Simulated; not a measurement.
# Changed inputs in constrained RPA: MnTlF3 (cubic perovskite) (Pm-3m)

Wanted: the sensitivity and cost of U and J for MnTlF3 (cubic perovskite) (Pm-3m).

Method: constrained RPA on LDA, plane waves, PAW.

The structure was built from a prototype and need not be the compound's stable phase.

**1. Starting point**

It takes space group Pm-3m (No. 221, cubic). Conventional cell: a = 3.950 Å, b = 3.950 Å, c = 3.950 Å, α = 90.00°, β = 90.00°, γ = 90.00°. Tl has 12 F at 2.79 Å nearest. Nearest to Mn lie 6 F at 1.97 Å. Nearest to F lie 2 Mn at 1.97 Å. Farther neighbours and most contacts between anions are not listed.

The structure was relaxed with LDA. The structure type comes from a generator and need not be one that this composition takes. The structure was generated from a model, not taken from a measurement. The runs that relaxed it are not among those shown. The program's search for lower electronic states was switched off, so nothing shows that the state found is the lowest. Spin-orbit coupling is left out unless a step names it. The default PAW set here is soft_2. Its files were made with PBE.

**2. Base: Mn d, bands v3 to c2, 4×4×4 mesh, medium accuracy**

Constrained RPA screens the interaction with every transition except those inside the target bands, which a later many-body model would treat itself.

File input.yaml:

```yaml
crystal:
  lattice:
    - [0.0, -3.94994614, 0.0]
    - [0.0, 0.0, 3.94994614]
    - [-3.94994614, 0.0, 0.0]
  atoms:
    - { symbol: Tl, position: [0.0, 0.0, 0.0] }
    - { symbol: Mn, position: [0.5, 0.5, 0.5] }
    - { symbol: F, position: [0.5, 0.5, 0.0] }
    - { symbol: F, position: [0.5, 0.0, 0.5] }
    - { symbol: F, position: [0.0, 0.5, 0.5] }
kpoints:
  mp_grid: { grid: [6, 6, 6] }
hamiltonian:
  xc: lda
scf:
  occupations: { method: gaussian, width: 0.08 }
  n_extra_bands: 19
  max_iter: 150
  lower_state_search: "off"
output:
  crpa:
    kmesh: [4, 4, 4]
    target_bands: [v3, c2]
    projections: [{ species: Mn, l: d, shell: 3 }]
  local_orbitals:
    kmesh: [8, 8, 8]
    orbitals: [{ species: Mn, l: d, shell: 3 }]
    window: { bands: [v3, c2] }
    seedname: lo
```

On the command line:

```
> dft run input.yaml --threads 4 --pin off --max-ram 9216MiB --backend cpu --events-out ev --progress --plain --runs-dir out
```

Numbers of over 12 decimals in the logs are rounded to 6 here.

The program printed:

```text
scf.n_extra_bands = 19 over 25 filled bands (N_el = 49.0): the run solves 44 bands
Engine: dft, x86_64-unknown-linux-gnu
Pseudopotentials: kind: paw
Pseudopotential: Tl, paw, valence charge 13, recommended cutoff 420 eV (normal), Tl.paw
Pseudopotential: Mn, paw, valence charge 15, recommended cutoff 420 eV (normal), Mn.paw
Pseudopotential: F, paw, valence charge 7, recommended cutoff 420 eV (normal), F.paw
Functional definition: SPW92
  exchange = slater_x
  correlation = pw_c
Crystal: 5 atoms, lattice volume = 61.627 Å³
Basis set: ecut = 420 eV, 1213 PW (Γ)
Bands: 44, of which v1, the nominal top of the filled ones, is band 25 counted from 1 (24 counted from 0)
Symmetry: 48 space group operations
Space group: Pm-3m (ITA 221), of the structure as read, at distance tolerance 3.9e-5 Å
k-points: 20 of 216
Non-local potential: Tl, projectors of the file, l = 0: 2, l = 1: 2, l = 2: 2, l = 3: 1
Non-local potential: Mn, projectors of the file, l = 0: 3, l = 1: 2, l = 2: 3, l = 3: 1
Non-local potential: F, projectors of the file, l = 0: 2, l = 1: 2, l = 2: 1
PAW form: soft (Blöchl's): semilocal exchange-correlation on the pseudo side does not see the compensation charge
PAW frozen core: Tl, regenerated for the run's functional, and the local potential with it (the file was generated under x = pbe(κ = 0.804, μ = 0.219515), c = pbe(β = 0.066725))
PAW frozen core: Mn, regenerated for the run's functional, and the local potential with it (the file was generated under x = pbe(κ = 0.804, μ = 0.219515), c = pbe(β = 0.066725))
PAW frozen core: F, regenerated for the run's functional, and the local potential with it (the file was generated under x = pbe(κ = 0.804, μ = 0.219515), c = pbe(β = 0.066725))
PAW one-centre angular grid: Tl, 590 points (default); XC on 64 Gauss nodes
PAW one-centre angular grid: Mn, 590 points (default); XC on 64 Gauss nodes
PAW one-centre angular grid: F, 110 points (default); XC on 64 Gauss nodes
Initial density: superposition of atomic densities (neutral atoms: chi_scale 0, normalization atom), corrected by the library's trained network
Initial wavefunctions: pseudopotential atomic-orbital guess
Functional: x = slater, c = lda
SCF iter   1: F=—  HF=-17368.511812 eV  |F-HF|=—  |Δ(HF+E_count)|=         —  Δρ=2.17e-2  dr2=1.84e-1  ethr=1.77e-3  ⟨swp⟩=5.7  Hψ=3649  notcnv=0  defer=126
preconditioner: auto → Kerker (q_TF=auto, 2.626 Å⁻¹)  [metal: Δε(μ)=0.005 eV  Ē_g=21.330 eV  σ=0.080 eV  W_gap=0.03  n_scr=18 (ndim 8)  ℏωp=30.3 eV  f_vac=0.003  D(μ)=6.94/eV (n_scr^D=92)]
SCF iter   2: F=—  HF=-17368.465786 eV  |F-HF|=—  |Δ(HF+E_count)|=   4.60e-2  Δρ=8.67e-3  dr2=3.60e-2  ethr=3.75e-4  ⟨swp⟩=2.0  Hψ=1151  notcnv=0  defer=253
[...]
NSCF: frozen V_eff on 38 k-points
NSCF: frozen V_eff on 10 k-points
[...]
cRPA screening: q 1/64
cRPA screening: q 2/64
cRPA screening: q 8/64 (q-point 3)
cRPA screening: q 11/64 (q-point 6)
cRPA screening: q 23/64 (q-point 7)
cRPA screening: q 35/64 (q-point 11)
cRPA screening: q 38/64 (q-point 22)
cRPA screening: q 46/64 (q-point 23)
cRPA screening: q 58/64 (q-point 27)
cRPA screening: q 64/64 (q-point 43)
SCF converged after 8 iterations
Free energy (F): -17368.455793 eV
Harris-Foulkes:  -17368.455793 eV  (|F-HF|=3.56e-9)
Internal energy: -17368.433759 eV  (E = F + TS)
E sigma→0 (E₀):  -17368.444776 eV
Entropy (-TS):   -0.022034 eV (-4.407 meV/atom)
Fermi energy:    11.308318 eV
--- Per-component energies (eV) ---
  E_band       = -298.718002
  E_kinetic    = 1255.100843
  E_local      = -4624.181272  (includes V_loc(G=0)·N_el)
  E_nonlocal   = 801.771223
  E_hartree    = 1816.947064
  E_xc         = -575.882374
  E_vxc        = -590.990149  (∫ρ·V_xc dr)
  E_paw        = -11672.720015  (= ΣΔE_a)
  E_vpaw       = -774.314875  (= ΣTr[D̂ρ^β])
  E_aug_tail   = 0.006066  (compensation charges beyond the density's cutoff)
  E_ewald      = -4370.057442
  E_core_change = 0.582147  (= ΣΔE_core)
  E_smearing   = -0.022034  (= −TS)
  E_closure    = 0.000000  (closes the sum)
  Σ components = -17368.455793   (vs F -17368.455793, Δ=0.00e0)
--- Band table (eV; the first three rows and the last of 20) ---
  k-point 0: bands = [... 21 lower, 5.0525, 10.4289, 10.4289, 10.4289, 11.2117, 11.2117, 17.2609, 17.2609, ... 15 higher]
  k-point 1: bands = [... 21 lower, 6.1241, 10.4254, 10.6009, 10.6009, 11.2140, 11.5542, 15.4502, 17.1756, ... 15 higher]
  k-point 2: bands = [... 21 lower, 7.3894, 10.4184, 10.9328, 10.9328, 11.2184, 11.9502, 13.5239, 17.0047, ... 15 higher]
  k-point 19: bands = [... 21 lower, 6.4485, 11.5745, 11.5745, 11.5745, 13.4691, 13.4691, 15.4760, 15.4760, ... 15 higher]
--- cRPA (band scheme, projected local orbitals): target bands 23..27 (1-based), 5 Wannier function(s), 4×4×4 mesh, 54 bands' worth read of 59 solved, ecut_chi 136.0 eV, v(q+G=0) probe_charge, pair densities all_electron ---
  bands read: the sum over 54 bands ends inside a degenerate multiplet in 9 slots, whose members it reads at an even weight; the widest, k=21: bands 54 to 55 (counted from 1) at 1/2 each
  χ-basis size per q: N_G = 208..251
  window electrons = 5.0000, filled by tetrahedron_uncorrected; constrained ε̄⁻¹(q = 0, 0) head = 0.255064; min gauge Gram eig = 0.3733
  Kanamori averages over each shell's own Wannier functions (sites counted from 0, functions from 1):
    Site 1, 3D, 5 of 5 d orbitals (Wannier functions 1, 2, 3, 4, 5; wannier90's mr 1, 2, 3, 4, 5):
      screened: U = 5.5784 eV, U' = 4.5241 eV, J = 0.5177 eV
      screened d-shell averages: U_bar = F0 = 4.7350 eV, J_bar = 0.7285 eV
      screened, to within: U = 1.6e-2 eV, U' = 1.6e-2 eV, J = 1.3e-3 eV
      screened d-shell averages, to within: U_bar = 1.4e-2 eV, J_bar = 1.8e-3 eV
      bare: V = 19.4957 eV, V' = 18.1416 eV, J = 0.6525 eV
      bare d-shell averages: V_bar = F0 = 18.4124 eV, J_bar = 0.9234 eV
  Hermiticity witness max|P − P†| over intra, direct and exchange elements: 1.07e-14 eV (screened), 3.55e-15 eV (bare)
  Reality witness max|Im| over intra, direct and exchange elements: 3.22e-19 eV (screened), 4.60e-18 eV (bare)
```

It took 63 s on 4 threads of Intel Xeon Platinum 8259CL at 2.50GHz (Skylake/Cascade Lake), shared host; peak memory 0.68 GiB.

Numbers from this step:

* U: 5.578 eV
* U prime (inter-orbital): 4.524 eV
* J: 0.5177 eV
* bare V: 19.50 eV
* bare J: 0.6525 eV
* stated bound on U: 0.01574 eV
* U over bare V: 0.2861
* electrons in the window: 5.000
* head of the constrained inverse dielectric matrix: 0.2551
* least eigenvalue of the projection's overlap: 0.3733
* target functions: 5
* bands in the sums: 54
* r.m.s. miss of the model bands: 0.001669 eV
* width of the target bands: 3.054 eV
* weight of the projected orbitals in the window: 0.8708

On the Mn d shell, screening brings the on-site interaction from 19.5 eV down to U = 5.58 eV.

**3. Changed: 6×6×6 mesh**

input.yaml: that of step 2 with these lines changed.

```diff
@@ -22,9 +22,4 @@
   crpa:
-    kmesh: [4, 4, 4]
+    kmesh: [6, 6, 6]
     target_bands: [v3, c2]
     projections: [{ species: Mn, l: d, shell: 3 }]
-  local_orbitals:
-    kmesh: [8, 8, 8]
-    orbitals: [{ species: Mn, l: d, shell: 3 }]
-    window: { bands: [v3, c2] }
-    seedname: lo
```

The program printed:

```text
[...]
Crystal: 5 atoms, lattice volume = 61.627 Å³
Basis set: ecut = 420 eV, 1213 PW (Γ)
Bands: 44, of which v1, the nominal top of the filled ones, is band 25 counted from 1 (24 counted from 0)
Symmetry: 48 space group operations
[...]
k-points: 20 of 216
[...]
SCF iter   1: F=—  HF=-17368.511812 eV  |F-HF|=—  |Δ(HF+E_count)|=         —  Δρ=2.17e-2  dr2=1.84e-1  ethr=1.77e-3  ⟨swp⟩=5.7  Hψ=3649  notcnv=0  defer=126
[...]
SCF iter   8: F=-17368.455793 eV  HF=-17368.455793 eV  |F-HF|=3.56e-9  |Δ(HF+E_count)|=   1.00e-8  Δρ=5.10e-6  dr2=1.09e-8  ethr=2.04e-10  ⟨swp⟩=9.4  Hψ=3887  notcnv=0
SCF 1 converged in 8 iterations: F = -17368.455793 eV  dr2 = 1.09e-8
[...]
NSCF: frozen V_eff on 20 k-points
[...]
cRPA screening: q 1/216
cRPA screening: q 2/216
cRPA screening: q 8/216 (q-point 3)
cRPA screening: q 14/216 (q-point 4)
cRPA screening: q 17/216 (q-point 8)
[...]
Entropy (-TS):   -0.022034 eV (-4.407 meV/atom)
Fermi energy:    11.308318 eV
[...]
--- Band table (eV; the first three rows and the last of 20) ---
  k-point 0: bands = [... 21 lower, 5.0525, 10.4289, 10.4289, 10.4289, 11.2117, 11.2117, 17.2609, 17.2609, ... 15 higher]
  k-point 1: bands = [... 21 lower, 6.1241, 10.4254, 10.6009, 10.6009, 11.2140, 11.5542, 15.4502, 17.1756, ... 15 higher]
  k-point 2: bands = [... 21 lower, 7.3894, 10.4184, 10.9328, 10.9328, 11.2184, 11.9502, 13.5239, 17.0047, ... 15 higher]
  k-point 19: bands = [... 21 lower, 6.4485, 11.5745, 11.5745, 11.5745, 13.4691, 13.4691, 15.4760, 15.4760, ... 15 higher]
[...]
χ-basis size per q: N_G = 208..251
[...]
screened: U = 5.6160 eV, U' = 4.5534 eV, J = 0.5254 eV
      screened d-shell averages: U_bar = F0 = 4.7659 eV, J_bar = 0.7379 eV
      screened, to within: U = 1.7e-2 eV, U' = 1.7e-2 eV, J = 1.3e-3 eV
      screened d-shell averages, to within: U_bar = 1.5e-2 eV, J_bar = 1.8e-3 eV
      bare: V = 19.6366 eV, V' = 18.2758 eV, J = 0.6592 eV
      bare d-shell averages: V_bar = F0 = 18.5479 eV, J_bar = 0.9313 eV
[...]
[key lines of the parts left out:]
SCF converged after 8 iterations
Free energy (F): -17368.455793 eV
```

Elapsed: 5.4 min, on 4 threads; peak memory 0.89 GiB; 20 min of CPU time.

Numbers from this step:

| Quantity | Value |
| --- | --- |
| U | 5.616 eV |
| U prime (inter-orbital) | 4.553 eV |
| J | 0.5254 eV |
| bare V | 19.64 eV |
| bare J | 0.6592 eV |
| stated bound on U | 0.01666 eV |
| U over bare V | 0.2860 |
| electrons in the window | 5.000 |
| head of the constrained inverse dielectric matrix | 0.2590 |
| least eigenvalue of the projection's overlap | 0.3733 |
| target functions | 5 |
| bands in the sums | 54 |
| width of the target bands | 3.054 eV |
| weight of the projected orbitals in the window | 0.8708 |

On the Mn d shell, screening brings the on-site interaction from 19.6 eV down to U = 5.62 eV.

**4. Changed: 2×2×2 mesh**

input.yaml: that of step 3 with these lines changed.

```diff
@@ -22,3 +22,3 @@
   crpa:
-    kmesh: [6, 6, 6]
+    kmesh: [2, 2, 2]
     target_bands: [v3, c2]
```

The program printed:

```text
[...]
Crystal: 5 atoms, lattice volume = 61.627 Å³
Basis set: ecut = 420 eV, 1213 PW (Γ)
Bands: 44, of which v1, the nominal top of the filled ones, is band 25 counted from 1 (24 counted from 0)
Symmetry: 48 space group operations
[...]
k-points: 20 of 216
[...]
χ-basis size per q: N_G = 208..251
[...]
screened: U = 5.2447 eV, U' = 4.2024 eV, J = 0.4953 eV
      screened d-shell averages: U_bar = F0 = 4.4108 eV, J_bar = 0.7037 eV
      screened, to within: U = 1.1e-2 eV, U' = 1.1e-2 eV, J = 1.1e-3 eV
      screened d-shell averages, to within: U_bar = 9.3e-3 eV, J_bar = 1.6e-3 eV
      bare: V = 19.3407 eV, V' = 17.9864 eV, J = 0.6371 eV
      bare d-shell averages: V_bar = F0 = 18.2573 eV, J_bar = 0.9080 eV
[...]
[key lines of the parts left out:]
SCF converged after 8 iterations
Free energy (F): -17368.455793 eV
Fermi energy:    11.308318 eV
```

The job ended after 9.6 s (4 threads; peak memory 0.6 GiB; 32 s of CPU time).

This step gave:

| Item | Value |
| --- | --- |
| U | 5.245 eV |
| U prime (inter-orbital) | 4.202 eV |
| J | 0.4953 eV |
| bare V | 19.34 eV |
| bare J | 0.6371 eV |
| stated bound on U | 0.01099 eV |
| U over bare V | 0.2712 |
| electrons in the window | 5.000 |
| head of the constrained inverse dielectric matrix | 0.2221 |
| least eigenvalue of the projection's overlap | 0.3733 |
| target functions | 5 |
| bands in the sums | 54 |
| width of the target bands | 3.054 eV |
| weight of the projected orbitals in the window | 0.8708 |

On the Mn d shell, screening brings the on-site interaction from 19.3 eV down to U = 5.24 eV.

**5. Changed: sums over states**

input.yaml: that of step 4 with these lines changed.

```diff
@@ -22,4 +22,7 @@
   crpa:
-    kmesh: [2, 2, 2]
+    kmesh: [4, 4, 4]
     target_bands: [v3, c2]
     projections: [{ species: Mn, l: d, shell: 3 }]
+    accuracy: sum_over_states
+    n_empty_bands: 100
+    ecut_chi: 250
```

The program printed:

```text
[...]
Crystal: 5 atoms, lattice volume = 61.627 Å³
Basis set: ecut = 420 eV, 1213 PW (Γ)
Bands: 44, of which v1, the nominal top of the filled ones, is band 25 counted from 1 (24 counted from 0)
Symmetry: 48 space group operations
[...]
k-points: 20 of 216
[...]
χ-basis size per q: N_G = 515..568
[...]
U and J over all bands: no bound (output.crpa.accuracy: sum_over_states); those below are of the sums over the bands read on the sphere of ecut_chi, with what the atoms add
[...]
screened: U = 5.6553 eV, U' = 4.5226 eV, J = 0.5552 eV
      screened d-shell averages: U_bar = F0 = 4.7492 eV, J_bar = 0.7817 eV
      bare: V = 19.4957 eV, V' = 18.1416 eV, J = 0.6525 eV
      bare d-shell averages: V_bar = F0 = 18.4124 eV, J_bar = 0.9234 eV
[...]
[key lines of the parts left out:]
SCF converged after 8 iterations
Free energy (F): -17368.455793 eV
Fermi energy:    11.308318 eV
```

Wall time 14 s (4 threads); peak memory 0.74 GiB; 48 s of CPU time.

This variant gives U = 5.66 eV against 5.58 eV. It is a finite sum over empty states with no bound on its error and stays out of the table below.

**6. Changed: accuracy high**

input.yaml: that of step 5 with these lines changed.

```diff
@@ -25,4 +25,2 @@
     projections: [{ species: Mn, l: d, shell: 3 }]
-    accuracy: sum_over_states
-    n_empty_bands: 100
-    ecut_chi: 250
+    accuracy: high
```

The program printed:

```text
[...]
Crystal: 5 atoms, lattice volume = 61.627 Å³
Basis set: ecut = 420 eV, 1213 PW (Γ)
Bands: 44, of which v1, the nominal top of the filled ones, is band 25 counted from 1 (24 counted from 0)
Symmetry: 48 space group operations
[...]
k-points: 20 of 216
[...]
χ-basis size per q: N_G = 208..251
[...]
screened: U = 5.5819 eV, U' = 4.5272 eV, J = 0.5179 eV
      screened d-shell averages: U_bar = F0 = 4.7381 eV, J_bar = 0.7289 eV
      screened, to within: U = 5.9e-4 eV, U' = 5.8e-4 eV, J = 7.7e-5 eV
      screened d-shell averages, to within: U_bar = 4.7e-4 eV, J_bar = 1.1e-4 eV
      bare: V = 19.4957 eV, V' = 18.1416 eV, J = 0.6525 eV
      bare d-shell averages: V_bar = F0 = 18.4124 eV, J_bar = 0.9234 eV
[...]
[key lines of the parts left out:]
SCF converged after 8 iterations
Free energy (F): -17368.455793 eV
Fermi energy:    11.308318 eV
```

It took 96 s on 4 threads; peak memory 0.8 GiB.

Numbers from this step:

```yaml
u: 5.582 eV
u_prime_inter_orbital: 4.527 eV
j: 0.5179 eV
bare_v: 19.50 eV
bare_j: 0.6525 eV
stated_bound_on_u: 5.80e-4 eV
u_over_bare_v: 0.2863
electrons_in_the_window: 5.000
head_of_the_constrained_inverse_dielectric_matrix: 0.2551
least_eigenvalue_of_the_projection_s_overlap: 0.3733
target_functions: 5
bands_in_the_sums: 54
width_of_the_target_bands: 3.054 eV
weight_of_the_projected_orbitals_in_the_window: 0.8708
```

On the Mn d shell, screening brings the on-site interaction from 19.5 eV down to U = 5.58 eV.

**7. Changed: sums without a band count**

input.yaml: that of step 6 with these lines changed.

```diff
@@ -25,2 +25,2 @@
     projections: [{ species: Mn, l: d, shell: 3 }]
-    accuracy: high
+    accuracy: sum_over_states
```

The program printed:

```text
Error: 2 input errors — fix all and re-run
  1. invalid value for `output.crpa.n_empty_bands`: is left out, and the sums over bands alone (accuracy: sum_over_states under output.crpa) have no default for it, since their result follows it; type one, or take accuracy: low, medium or high under output.crpa
  2. invalid value for `output.crpa.ecut_chi`: is left out, and the sums over bands alone (accuracy: sum_over_states under output.crpa) have no default for it, since their result follows it; type one, or take accuracy: low, medium or high under output.crpa
```

Run time: 0.19 s. Hardware: 4 threads; peak memory 0.12 GiB.

The input was rejected at the start.

The program's message: “Error: 2 input errors — fix all and re-run”

The fault put into this input: sums without a band count.

(Part 1 of 2 ends here.)

[Paths, hosts, dates, memory and timing lines, banners, echoed tables and standing remarks are left out of the program output.]

[Logs are printed without paths, hosts, clocks, repeated set-up lines and the standing remarks that a program may print on its own settings, such as how far it seeks lower states.]

[Runs of the session that timed out or met a known fault of the program may be left out.]

[Hosts, paths, dates, database ids (printed as entryN), source tags and the programs' standing remarks are cut or masked in the printed files.]
